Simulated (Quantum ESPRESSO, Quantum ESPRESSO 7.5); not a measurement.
# KMgF3 (cubic perovskite type): gap and tunnelling decay against the lattice constant

Aim: the equilibrium lattice constant of KMgF3 (cubic perovskite type), and how gap and tunnelling decay along [001] change around it.

Calculated with Quantum ESPRESSO 7.5; plane-wave DFT, PBE, GBRV ultrasoft pseudopotentials.

This is a report of a sequence of runs, with most program output left out.

## (1) Starting point

It takes space group Pm-3m (No. 221, cubic). Conventional cell: a = 3.905 Å, b = 3.905 Å, c = 3.905 Å, α = 90.00°, β = 90.00°, γ = 90.00°. K has 12 F at 2.76 Å nearest. Nearest to F lie 2 Mg at 1.95 Å and 4 K at 2.76 Å. Nearest to Mg lie 6 F at 1.95 Å. Farther neighbours and most contacts between anions are not listed.

## (2) Ground state, a = 3.905 Å

pwcond needs a cell whose third axis lies along the current and stands perpendicular to the other two.

File a0.scf.in:

```
&control
  prefix = 'a0.scf'
  outdir = './out'
  pseudo_dir = './pseudo'
  calculation = 'scf'
  tprnfor = .true.
/
&system
  ibrav = 0
  nat = 5
  ntyp = 3
  ecutwfc = 40
  ecutrho = 200
  occupations = 'fixed'
  nbnd = 24
/
&electrons
  conv_thr = 1e-09
  mixing_beta = 0.6
  electron_maxstep = 120
/
ATOMIC_SPECIES
  K   39.0983  k_pbe_v1.4.uspp.F.UPF
  F   18.9984  f_pbe_v1.4.uspp.F.UPF
  Mg  24.3050  mg_pbe_v1.4.uspp.F.UPF
CELL_PARAMETERS angstrom
  3.90500000000000 0.00000000000000 0.00000000000000
  0.00000000000000 3.90500000000000 0.00000000000000
  0.00000000000000 0.00000000000000 3.90500000000000
ATOMIC_POSITIONS crystal
  K   0.000000000000 0.000000000000 0.000000000000
  F   0.500000000000 0.500000000000 0.000000000000
  Mg  0.500000000000 0.500000000000 0.500000000000
  F   0.500000000000 0.000000000000 0.500000000000
  F   0.000000000000 0.500000000000 0.500000000000
K_POINTS automatic
  6 6 6 0 0 0
```

Command:

```
$ OMP_NUM_THREADS=1 mpirun -n 2 pw.x -nk 2 -in a0.scf.in > a0.scf.out
```

It took 5.8 s on 2 MPI ranks of Intel Xeon 6975P-C (Granite Rapids), shared host; peak memory 0.22 GiB; 11 s of CPU time.

This step gave:

```
free energy                          : -4474.6410 eV
valence top, on the run's zero       : 3.380 eV
conduction bottom, on the run's zero : 11.18 eV
gap by band count                    : 7.802 eV
```

## (3) Complex band structure, a = 3.905 Å

ikind = 0 solves one period of the crystal for all kz, real and complex, at each energy and k across. ewind and epsproj trim the two-dimensional plane-wave basis; nz1 sets the subslabs.

File a0.cbs.in:

```
&inputcond
  outdir = './out'
  prefixl = 'a0.scf'
  band_file = 'a0.cbs'
  ikind = 0
  ewind = 4.0
  epsproj = 1e-05
  nz1 = 7
  energy0 = 9.45
  denergy = -0.35
/
3
  0.00000000 0.00000000 1.00000000
  0.50000000 0.00000000 1.00000000
  0.50000000 0.50000000 1.00000000
31
```

Command:

```
$ OMP_NUM_THREADS=1 mpirun -n 2 pwcond.x -in a0.cbs.in > a0.cbs.out
```

The job ended after 58 s (2 MPI ranks; peak memory 0.17 GiB; 1.9 min of CPU time).

This step gave:

```
peak of the smallest κ at the zone centre : 0.564 Å⁻¹
energy of the peak at the zone centre     : 3.15 eV
```

K across = (0, 0) in the cell's reciprocal vectors; values within 0.0025 1/Å of each other count once, columns are sorted by size at each energy, a dash where no further value was kept. The Im kz of the slowest decaying states by energy, zero at the highest filled level of the SCF mesh:

```
energy (eV)  decay 1 (Å⁻¹)  decay 2 (Å⁻¹)  decay 3 (Å⁻¹)
      -1.05          0.278          0.344          0.525
      -0.70          0.344          0.883           1.19
      -0.35          0.464          0.515          0.901
       0.00          0.259          0.492          0.592
       0.35          0.358          0.627          0.667
       0.70          0.421          0.703          0.717
       1.05          0.467          0.752          0.755
       1.40            0.5          0.778          0.794
       1.75          0.524          0.796          0.823
       2.10          0.542           0.81          0.847
       2.45          0.554          0.819          0.865
       2.80          0.562          0.824           0.88
       3.15          0.564          0.827          0.892
       3.50          0.563          0.826          0.899
       3.85          0.558          0.823          0.887
       4.20           0.55          0.818          0.873
       4.55          0.538          0.811          0.858
       4.90          0.522          0.802          0.841
       5.25          0.502           0.79          0.822
       5.60          0.477          0.777          0.801
       5.95          0.448          0.761          0.779
       6.30          0.412          0.743          0.754
       6.65          0.368          0.723          0.728
       7.00          0.314          0.698          0.881
       7.35           0.24          0.667          0.673
       7.70          0.116          0.631          0.644
       8.05          0.592           0.61          0.842
       8.40          0.549           0.57          0.826
       8.75          0.498          0.524          0.806
       9.10           0.44          0.467          0.785
       9.45          0.367          0.395           0.76
```

K across = (1/2, 0) in the cell's reciprocal vectors; values within 0.0025 1/Å of each other count once, columns are sorted by size at each energy, a dash where no further value was kept. Im kz of the slowest decaying states against energy, zero at the highest filled level of the SCF mesh:

```
energy (eV)  decay 1 (Å⁻¹)  decay 2 (Å⁻¹)  decay 3 (Å⁻¹)
      -1.05          0.102           1.06           1.62
      -0.70          0.448           1.04           1.57
      -0.35          0.341          0.461          0.633
       0.00          0.113          0.527          0.661
       0.35          0.452          0.643          0.756
       0.70          0.625          0.728          0.812
       1.05          0.765          0.795           0.85
       1.40          0.849          0.876          0.925
       1.75          0.895          0.951          0.995
       2.10          0.911          0.933          0.972
       2.45          0.922          0.966           0.99
       2.80          0.929          0.995           1.00
       3.15          0.934           1.02           1.02
       3.50          0.937           1.02           1.02
       3.85          0.938          0.993           1.03
       4.20          0.937          0.967           1.04
       4.55          0.934          0.941           1.04
       4.90          0.916          0.929           1.04
       5.25           0.89          0.923           1.05
       5.60          0.864          0.914           1.05
       5.95          0.836          0.904           1.04
       6.30          0.808          0.893           1.04
       6.65          0.778          0.879           1.04
       7.00          0.747          0.863           1.02
       7.35          0.713          0.845          0.973
       7.70          0.678          0.824          0.925
       8.05          0.639          0.801          0.878
       8.40          0.597          0.774           0.83
       8.75           0.55          0.744           0.78
       9.10          0.498          0.709          0.728
       9.45          0.437          0.668          0.671
```

K across = (1/2, 1/2) in the cell's reciprocal vectors; values within 0.0025 1/Å of each other count once, columns are sorted by size at each energy, a dash where no further value was kept. Table of Im kz of the slowest decaying states by energy, zero at the highest filled level of the SCF mesh:

```
energy (eV)  decay 1 (Å⁻¹)  decay 2 (Å⁻¹)  decay 3 (Å⁻¹)
      -1.05          0.061          0.219          0.505
      -0.70          0.435           0.59           1.25
      -0.35          0.559          0.655           1.06
       0.00           0.65          0.708           1.44
       0.35          0.365           0.72          0.753
       0.70          0.493          0.776          0.791
       1.05           0.58          0.821          0.825
       1.40          0.644          0.856           1.32
       1.75          0.693          0.883          0.888
       2.10          0.732          0.908          0.912
       2.45          0.762           0.93           1.32
       2.80          0.786          0.945          0.951
       3.15          0.804          0.956           0.97
       3.50          0.817          0.962          0.987
       3.85          0.826          0.965           1.00
       4.20          0.831          0.966           1.02
       4.55          0.832          0.963           1.03
       4.90           0.83          0.958           1.04
       5.25          0.824          0.951           1.05
       5.60          0.816          0.941           1.06
       5.95          0.804          0.929           1.06
       6.30          0.789          0.914           1.07
       6.65          0.772          0.896           1.07
       7.00          0.751          0.876           1.03
       7.35          0.726          0.853          0.986
       7.70          0.698          0.827          0.945
       8.05          0.667          0.797          0.904
       8.40           0.63          0.763          0.861
       8.75          0.589          0.723          0.816
       9.10          0.541          0.676           0.77
       9.45          0.485           0.62          0.722
```

## (4) SCF with pw.x, a = 4.03 Å

a1.scf.in is the input of step 2 with these lines changed:

```diff
@@ -1,3 +1,3 @@
 &control
-  prefix = 'a0.scf'
+  prefix = 'a1.scf'
   outdir = './out'
@@ -26,5 +26,5 @@
 CELL_PARAMETERS angstrom
-  3.90500000000000 0.00000000000000 0.00000000000000
-  0.00000000000000 3.90500000000000 0.00000000000000
-  0.00000000000000 0.00000000000000 3.90500000000000
+  4.03000000000000 0.00000000000000 0.00000000000000
+  0.00000000000000 4.03000000000000 0.00000000000000
+  0.00000000000000 0.00000000000000 4.03000000000000
 ATOMIC_POSITIONS crystal
```

Command:

```
$ OMP_NUM_THREADS=1 mpirun -n 2 pw.x -nk 2 -in a1.scf.in > a1.scf.out
```

Elapsed: 7.5 s, on 2 MPI ranks; peak memory 0.22 GiB; 14 s of CPU time.

This step gave:

```
free energy                          : -4474.8273 eV
valence top, on the run's zero       : 2.472 eV
conduction bottom, on the run's zero : 9.546 eV
gap by band count                    : 7.074 eV
```

## (5) Complex band structure, a = 4.03 Å

a1.cbs.in is the input of step 3 with these lines changed:

```diff
@@ -2,4 +2,4 @@
   outdir = './out'
-  prefixl = 'a0.scf'
-  band_file = 'a0.cbs'
+  prefixl = 'a1.scf'
+  band_file = 'a1.cbs'
   ikind = 0
```

Command:

```
$ OMP_NUM_THREADS=1 mpirun -n 2 pwcond.x -in a1.cbs.in > a1.cbs.out
```

Wall time 65 s (2 MPI ranks); peak memory 0.18 GiB; 2.1 min of CPU time.

Numbers from this step:

```
peak of the smallest κ at the zone centre : 0.546 Å⁻¹
energy of the peak at the zone centre     : 2.8 eV
```

K across = (0, 0) in the cell's reciprocal vectors; values within 0.0025 1/Å of each other count once, columns are sorted by size at each energy, a dash where no further value was kept. The Im kz of the slowest decaying states by energy, zero at the highest filled level of the SCF mesh:

```
energy (eV)  decay 1 (Å⁻¹)  decay 2 (Å⁻¹)  decay 3 (Å⁻¹)
      -1.05          0.396          0.454          0.668
      -0.70          0.474          0.887           1.19
      -0.35          0.432           0.48          0.906
       0.00          0.266            0.5           0.59
       0.35          0.363          0.636          0.673
       0.70          0.425          0.715          0.727
       1.05          0.468          0.764           0.77
       1.40          0.498          0.791          0.811
       1.75           0.52           0.81          0.843
       2.10          0.534          0.823          0.868
       2.45          0.542          0.832          0.887
       2.80          0.546          0.837          0.903
       3.15          0.544          0.839          0.912
       3.50          0.539          0.838          0.901
       3.85          0.529          0.835          0.888
       4.20          0.514          0.829          0.874
       4.55          0.496          0.821          0.858
       4.90          0.472          0.811          0.841
       5.25          0.443          0.799          0.821
       5.60          0.408          0.784            0.8
       5.95          0.364          0.768          0.777
       6.30          0.309          0.749          0.752
       6.65          0.233          0.725          0.917
       7.00          0.099          0.695          0.703
       7.35          0.662          0.675          0.896
       7.70          0.626          0.643          0.883
       8.05          0.586          0.607          0.868
       8.40          0.541          0.565          0.851
       8.75          0.488          0.515          0.831
       9.10          0.426          0.453          0.809
       9.45          0.347          0.372          0.783
```

## (6) SCF with pw.x, a = 4.154 Å

a2.scf.in is the input of step 4 with these lines changed:

```diff
@@ -1,3 +1,3 @@
 &control
-  prefix = 'a1.scf'
+  prefix = 'a2.scf'
   outdir = './out'
@@ -26,5 +26,5 @@
 CELL_PARAMETERS angstrom
-  4.03000000000000 0.00000000000000 0.00000000000000
-  0.00000000000000 4.03000000000000 0.00000000000000
-  0.00000000000000 0.00000000000000 4.03000000000000
+  4.15400000000000 0.00000000000000 0.00000000000000
+  0.00000000000000 4.15400000000000 0.00000000000000
+  0.00000000000000 0.00000000000000 4.15400000000000
 ATOMIC_POSITIONS crystal
```

Command:

```
$ OMP_NUM_THREADS=1 mpirun -n 2 pw.x -nk 2 -in a2.scf.in > a2.scf.out
```

Elapsed: 8.9 s, on 2 MPI ranks; peak memory 0.26 GiB.

Numbers from this step:

```
free energy                          : -4474.7625 eV
valence top, on the run's zero       : 1.692 eV
conduction bottom, on the run's zero : 8.136 eV
gap by band count                    : 6.444 eV
```

The run needed 10 iterations to bring the estimated error under 1e-09 Ry.

## (7) Complex band structure, a = 4.154 Å

a2.cbs.in is the input of step 5 with these lines changed:

```diff
@@ -2,4 +2,4 @@
   outdir = './out'
-  prefixl = 'a1.scf'
-  band_file = 'a1.cbs'
+  prefixl = 'a2.scf'
+  band_file = 'a2.cbs'
   ikind = 0
```

Command:

```
$ OMP_NUM_THREADS=1 mpirun -n 2 pwcond.x -in a2.cbs.in > a2.cbs.out
```

It took 70 s on 2 MPI ranks; peak memory 0.18 GiB.

Read from the output:

```
peak of the smallest κ at the zone centre : 0.528 Å⁻¹
energy of the peak at the zone centre     : 2.45 eV
peak of the smallest κ at (1/2, 0)        : 0.875 Å⁻¹
```

K across = (0, 0) in the cell's reciprocal vectors; values within 0.0025 1/Å of each other count once, columns are sorted by size at each energy, a dash where no further value was kept. The Im kz of the slowest decaying states by energy, zero at the highest filled level of the SCF mesh:

```
energy (eV)  decay 1 (Å⁻¹)  decay 2 (Å⁻¹)  decay 3 (Å⁻¹)
      -1.05          0.426          0.559          0.765
      -0.70          0.018          0.577          0.885
      -0.35           0.39          0.445          0.905
       0.00          0.269          0.505          0.587
       0.35          0.367          0.643          0.679
       0.70          0.427          0.726          0.737
       1.05          0.468          0.775          0.784
       1.40          0.495          0.803          0.828
       1.75          0.513          0.822          0.861
       2.10          0.524          0.835          0.888
       2.45          0.528          0.843          0.909
       2.80          0.528          0.848          0.919
       3.15          0.522          0.849           0.91
       3.50          0.511          0.848          0.898
       3.85          0.495          0.844          0.885
       4.55          0.448          0.829          0.854
       4.90          0.415          0.818          0.836
       5.25          0.373          0.804          0.816
       5.60          0.321          0.789          0.795
       5.95          0.251          0.771          0.957
       6.30          0.138          0.745          0.751
       6.65          0.717          0.728          0.939
       7.00          0.687          0.702          0.924
       7.35          0.653          0.673          0.907
       7.70          0.616          0.639           0.89
       8.05          0.574          0.601          0.871
       8.40          0.527          0.555          0.852
       8.75          0.473          0.501          0.831
       9.10          0.406          0.432          0.809
       9.45          0.316          0.337          0.785
```

K across = (1/2, 0) in the cell's reciprocal vectors; values within 0.0025 1/Å of each other count once, columns are sorted by size at each energy, a dash where no further value was kept. The Im kz of the slowest decaying states by energy, zero at the highest filled level of the SCF mesh:

```
energy (eV)  decay 1 (Å⁻¹)  decay 2 (Å⁻¹)  decay 3 (Å⁻¹)
      -1.05          0.253          0.284          0.535
      -0.70           0.01          0.198          0.325
       0.00            0.1          0.525          0.605
       0.35          0.478           0.66          0.717
       1.05          0.816          0.827          0.956
       1.40          0.841          0.885          0.971
       2.10          0.868          0.973           1.04
       2.45          0.874           1.01           1.06
       2.80          0.875           1.04           1.07
       3.50           0.87          0.975           1.09
       3.85          0.864          0.946           1.10
       4.55          0.844           0.89           1.11
       4.90          0.829          0.861           1.11
       5.60          0.794            0.8           1.09
       5.95          0.767          0.771           1.04
       6.30          0.732          0.745          0.998
       7.00          0.653          0.682          0.916
       7.35          0.609          0.642          0.875
       8.05          0.501          0.538          0.788
       8.40          0.434          0.467          0.741
       9.10          0.216          0.231          0.635
       9.45          0.572          0.796          0.994
```

K across = (1/2, 1/2) in the cell's reciprocal vectors; values within 0.0025 1/Å of each other count once, columns are sorted by size at each energy, a dash where no further value was kept. Table of Im kz of the slowest decaying states by energy, zero at the highest filled level of the SCF mesh:

```
energy (eV)  decay 1 (Å⁻¹)  decay 2 (Å⁻¹)  decay 3 (Å⁻¹)
      -1.05          0.473          0.729           1.41
      -0.70          0.364          0.594           1.23
      -0.35          0.512          0.675           1.10
       0.00          0.613          0.737           1.45
       0.35          0.398           0.69          0.786
       0.70          0.536           0.75          0.828
       1.05          0.627            0.8          0.863
       1.40          0.694           0.84          0.894
       1.75          0.744          0.872          0.922
       2.10          0.783          0.898          0.946
       2.45          0.812          0.919          0.968
       2.80          0.834          0.935          0.988
       3.15           0.85          0.946           1.01
       3.50           0.86          0.954           1.02
       3.85          0.865          0.958           1.03
       4.20          0.865          0.959           1.05
       4.55          0.862          0.958           1.06
       4.90          0.854          0.953           1.06
       5.25          0.843          0.946           1.07
       5.60          0.829          0.936           1.07
       5.95          0.811          0.924           1.05
       6.30           0.79          0.909           1.01
       6.65          0.765          0.891           0.97
       7.00          0.736           0.87          0.929
       7.35          0.703          0.846          0.886
       7.70          0.665          0.818          0.842
       8.05          0.621          0.785          0.796
       8.40          0.571          0.746           1.01
       8.75          0.511          0.697          0.979
       9.10          0.438          0.634          0.642
       9.45          0.344          0.543          0.583
```

## (8) SCF with pw.x, a = 4.279 Å

a3.scf.in is the input of step 6 with these lines changed:

```diff
@@ -1,3 +1,3 @@
 &control
-  prefix = 'a2.scf'
+  prefix = 'a3.scf'
   outdir = './out'
@@ -26,5 +26,5 @@
 CELL_PARAMETERS angstrom
-  4.15400000000000 0.00000000000000 0.00000000000000
-  0.00000000000000 4.15400000000000 0.00000000000000
-  0.00000000000000 0.00000000000000 4.15400000000000
+  4.27900000000000 0.00000000000000 0.00000000000000
+  0.00000000000000 4.27900000000000 0.00000000000000
+  0.00000000000000 0.00000000000000 4.27900000000000
 ATOMIC_POSITIONS crystal
```

Command:

```
$ OMP_NUM_THREADS=1 mpirun -n 2 pw.x -nk 2 -in a3.scf.in > a3.scf.out
```

The job ended after 8.9 s (2 MPI ranks; peak memory 0.21 GiB).

Numbers from this step:

| Item | Value |
| --- | --- |
| free energy | -4474.5144 eV |
| valence top, on the run's zero | 1.008 eV |
| conduction bottom, on the run's zero | 6.894 eV |
| gap by band count | 5.887 eV |

[end of part 1 of 2]

[Logs are printed without paths, hosts, clocks, repeated set-up lines and the standing remarks that a program may print on its own settings, such as how far it seeks lower states.]

[Hosts, paths, dates, database ids (printed as entryN), source tags and the programs' standing remarks are cut or masked in the printed files.]

[Maps of the electrostatic potential energy from the unnamed code leave out the sawtooth potential of an applied field or a dipole correction, so their vacuum need not be flat; planar profiles and work functions include it.]
